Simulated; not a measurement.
# Al5GaP6 (zincblende [001] superlattice): the gap up the ladder of methods, part 2 of 2

Aim: the gap of Al5GaP6 (zincblende [001] superlattice) at several levels of theory on one structure, with the time that each takes.

Density functionals, hybrids and G0W0, plane waves, PAW. Known limits of the many-body steps: finite bands, screening cutoff and k mesh; no spin-orbit coupling in G0W0; d shells not analysed.

So far. Step 3 (PBEsol+SOC on the 6×6×2 mesh): Over mesh and listed points the gap is 1.416 eV, direct, at k = Γ. PBEsol+SOC against PBEsol: 1.416 − 1.438 = −0.022 eV, with the same mesh, set of files (read in its fully relativistic form for the spin-orbit run) and cutoff, and both edges at the same k points.

## (5) G0W0@PBEsol, 4×4×2 mesh, 1021 empty bands, screening to 150 eV, PAW set soft_1 files

G0W0 replaces the xc potential by a self-energy built once from the orbitals of the start. Levels are corrected in the window of bands that the input names, at points of the mesh.

This step: G0W0 on PBEsol, plane waves, PAW; PAW set soft_1.

File input.yaml:

```yaml
crystal:
  lattice:
    - [3.8672889791, 0.0, 0.0]
    - [0.0, 3.8672899661, 0.0]
    - [0.0, 0.0, 16.3767280528]
  atoms:
    - { symbol: Ga, position: [0.0, 0.0, 0.0416550685] }
    - { symbol: P, position: [0.5, 0.0, 0.1246130322] }
    - { symbol: Al, position: [0.5, 0.5, 0.2077686445] }
    - { symbol: P, position: [0.0, 0.5, 0.2911913657] }
    - { symbol: Al, position: [0.0, 0.0, 0.3746771601] }
    - { symbol: P, position: [0.5, 0.0, 0.4581695879] }
    - { symbol: Al, position: [0.5, 0.5, 0.5416552581] }
    - { symbol: P, position: [0.0, 0.5, 0.625140945] }
    - { symbol: Al, position: [0.0, 0.0, 0.7086332974] }
    - { symbol: P, position: [0.5, 0.0, 0.7921190577] }
    - { symbol: Al, position: [0.5, 0.5, 0.875541765] }
    - { symbol: P, position: [0.0, 0.5, 0.9586972305] }
kpoints:
  mp_grid: { grid: [4, 4, 2] }
hamiltonian:
  xc: pbesol
  pseudopotentials: { kind: paw, paw: { folder: soft_1 }, xc_functional: pbe }
scf:
  occupations: { method: fixed }
gw:
  n_empty_bands: 1021
  ecut_chi: 150.0
  qp_bands: [v4, c4]
  qp_kpoints: band_edges
  screening: { model: contour_deformation }
```

Command:

```
dft run input.yaml --threads 3 --pin off --max-ram 92160MiB --backend cuda --events-out ev --progress --plain --runs-dir out --devices 1 --max-vram 13GiB
```

Numbers of over 12 decimals in the logs are rounded to 6 here.

The program printed:

```text
[...]
GPUs: using 1 of 1 available (devices: 1).
[...]
GPU FFT provider: cuFFT
GPU libraries: cuBLAS 13.8.2, cuFFT 12.4.0, cuSOLVER 12.3.4
Crystal: 12 atoms, lattice volume = 244.929 Å³
Basis set: ecut = 420 eV, 4831 PW (Γ)
Bands: 41, of which v1, the nominal top of the filled ones, is band 29 counted from 1 (28 counted from 0)
Symmetry: 8 space group operations
[...]
k-points: 12 of 32
[...]
0    33      7.5076    -6.3397    -3.9669   -10.5614  0.7832     7.7631     7.7624  root
[...]
11    30      7.1666    -5.7234    -3.7650    -9.6358  0.7859     7.3142     7.3139  root
    11    31      7.1666    -5.7234    -3.7650    -9.6358  0.7859     7.3142     7.3139  root
    11    32      7.3596    -6.0815    -3.7890   -10.0071  0.7864     7.4964     7.4961  root
    11    33      7.3596    -6.0815    -3.7890   -10.0071  0.7864     7.4964     7.4961  root
[key lines of the parts left out:]
SCF converged after 9 iterations
Free energy (F): -10812.515150 eV
Fermi energy:    5.294441 eV
```

Run time: 54 s. Hardware: 1 × NVIDIA H100 80GB HBM3 (shared by 6 runs) with 3 threads of AMD EPYC 7R13 (Zen 3), shared host; peak memory 4.2 GiB.

This step gave:

| Item | Value |
| --- | --- |
| bands summed | 1050 |
| RPA ε∞ on this mesh (eigenvalues) | 8.268, 10.09, 10.09 |
| plane waves in the screening matrix | 1021 |
| G0W0 gap over the corrected points | 2.233 eV |
| k of the valence top | 0, 0, 0 |
| k of the conduction bottom | -0.5, -0.5, 0 |
| starting gap on the mesh | 1.427 eV |
| Z at the valence top | 0.7627 |
| Z at the conduction bottom | 0.7906 |
| least direct G0W0 gap over the corrected points | 2.247 eV |

Over 7 of 12 irreducible mesh points the G0W0 gap is 2.233 eV, from k = Γ to k = (-0.500, -0.500, 0.000). The PBEsol gap of this run on the mesh is 1.427 eV. Other states bound it: the two that bound the G0W0 gap lie 1.441 eV apart in PBEsol, so state for state the correction is 2.233 − 1.441 = +0.792 eV, while gap against gap it is 2.233 − 1.427 = +0.806 eV. The program's warnings for this run: structure snapped to symmetry.

## (6) Gap and time by level

Each gap is the least one over the points named; times are wall times on shared hosts, not benchmarks. A G0W0 time includes the run's own self-consistent start. Runs with listed points see these and the mesh alone, so an edge that moves elsewhere is missed. Rows marked * are further runs, not shown as steps, whose inputs differ from the G0W0 step on the same start in the columns given; solver thresholds can differ too. Symmetry makes (0.500, 0.500, 0.000) and (-0.500, -0.500, 0.000) one point.

| level | mesh | files, cutoff | bands summed, screening | points | gap (eV) | valence top | conduction bottom | least direct gap (eV) | time |
| --- | --- | --- | --- | --- | --- | --- | --- | --- | --- |
| PBEsol | 6×6×2 | soft_1 PAW, 420 eV | - | mesh and path | 1.438 | Γ | Γ | 1.438 | 12 s |
| PBEsol+SOC | 6×6×2 | soft_1 PAW, 420 eV | - | mesh and listed points | 1.416 | Γ | Γ | 1.416 | 12 s |
| HSE06 | 4×4×2 | soft_1 PAW, 420 eV | - | mesh and listed points | 2.252 | Γ | (0.500, 0.500, 0.000) | 2.257 | 35 s |
| G0W0@PBEsol* | 4×4×2 | soft_1 PAW, 420 eV | 287, 60 eV | 7 of 12 irreducible mesh points | 1.989 | Γ | (-0.500, -0.500, 0.000) | 1.999 | 21 s |
| G0W0@PBEsol | 4×4×2 | soft_1 PAW, 420 eV | 1050, 150 eV | 7 of 12 irreducible mesh points | 2.233 | Γ | (-0.500, -0.500, 0.000) | 2.247 | 54 s |

## (7) Outcome

- PBEsol, over mesh and path: 1.438 eV
- PBEsol+SOC, over mesh and listed points: 1.416 eV
- HSE06, over mesh and listed points: 2.252 eV
- G0W0@PBEsol (1050 bands, 4×4×2), over 7 of 12 irreducible mesh points: 2.233 eV
- known limits: finite bands, screening cutoff and k mesh; no spin-orbit coupling in G0W0; d shells not analysed

In words: The rows run from 1.416 eV (PBEsol+SOC) to 2.252 eV (HSE06). They differ in mesh, bands and screening cutoff of G0W0 and the points over which the gap was sought as well as in level, so only pairs that share these are like for like. PBEsol+SOC against PBEsol: 1.416 − 1.438 = −0.022 eV, with the same mesh, set of files (read in its fully relativistic form for the spin-orbit run) and cutoff, and both edges at the same k points. The spin-orbit run sees mesh and listed points alone, so its gap is an upper bound: the coupling can move an edge off these points, the more so as this crystal has no centre of inversion, and the change over the zone, its sign included where it is small, is not known. G0W0@PBEsol (1050 bands, 4×4×2) moves the gap of its own start on the mesh by 2.233 − 1.427 = +0.806 eV, with other states at the edges (they lie 1.441 eV apart at the start). Both edges that PBEsol shows over mesh and path lie at k points where levels were corrected. G0W0 has the conduction bottom at another k point than that. Levels at other points were not corrected, so a lower G0W0 gap elsewhere in the zone is not ruled out. What spin-orbit coupling does to the G0W0 levels was not computed, so no sum with the G0W0 gap is formed. For G0W0@PBEsol: from 287 bands and 60 eV to 1050 bands and 150 eV the gap moves by 2.233 − 1.989 = +0.244 eV; bands and screening cutoff rise together, so their parts are not told apart. Two runs can't test a law of convergence, so the limit is not known. For G0W0@PBEsol (1050 bands, 4×4×2): the program's warnings for this run: structure snapped to symmetry. For the further run with 287 bands on the 4×4×2 mesh, the program warns: structure snapped to symmetry. The G0W0 runs are scalar-relativistic. One-shot GW is known to converge slowly in bands for compounds with shallow d shells. The cell holds Ga; the filling of the d shell and its place against the gap were not analysed here. No pair of G0W0 runs that differ in the mesh alone is shown (4×4×2 is a supercell whose nearest images lie 15 Å apart), so the error from the mesh is not known here. G0W0 is shown with one set of atomic data (soft_1 PAW), so the error from the files is not known here.

[Paths, hosts, dates, memory and timing lines, banners, echoed tables and standing remarks are left out of the program output.]

[Logs are printed without paths, hosts, clocks, repeated set-up lines and the standing remarks that a program may print on its own settings, such as how far it seeks lower states.]

[Runs of the session that timed out or met a known fault of the program may be left out.]

[Cells called generated may have been cut or substituted from an entry of the Crystallography Open Database or the Materials Project.]

[Hosts, paths, dates, database ids (printed as entryN), source tags and the programs' standing remarks are cut or masked in the printed files.]

[Where an RPA ε∞ is given, it is that of the G0W0 mesh and is not shown converged in it. Names of k-points follow the symmetry that the program found, which can be lower than the space group named. Band edges on a path are those of the sampled points; other points can move an edge, and change direct to indirect where valleys lie close.]

[Hybrid gaps are those of their k-mesh and are not shown converged in it.]
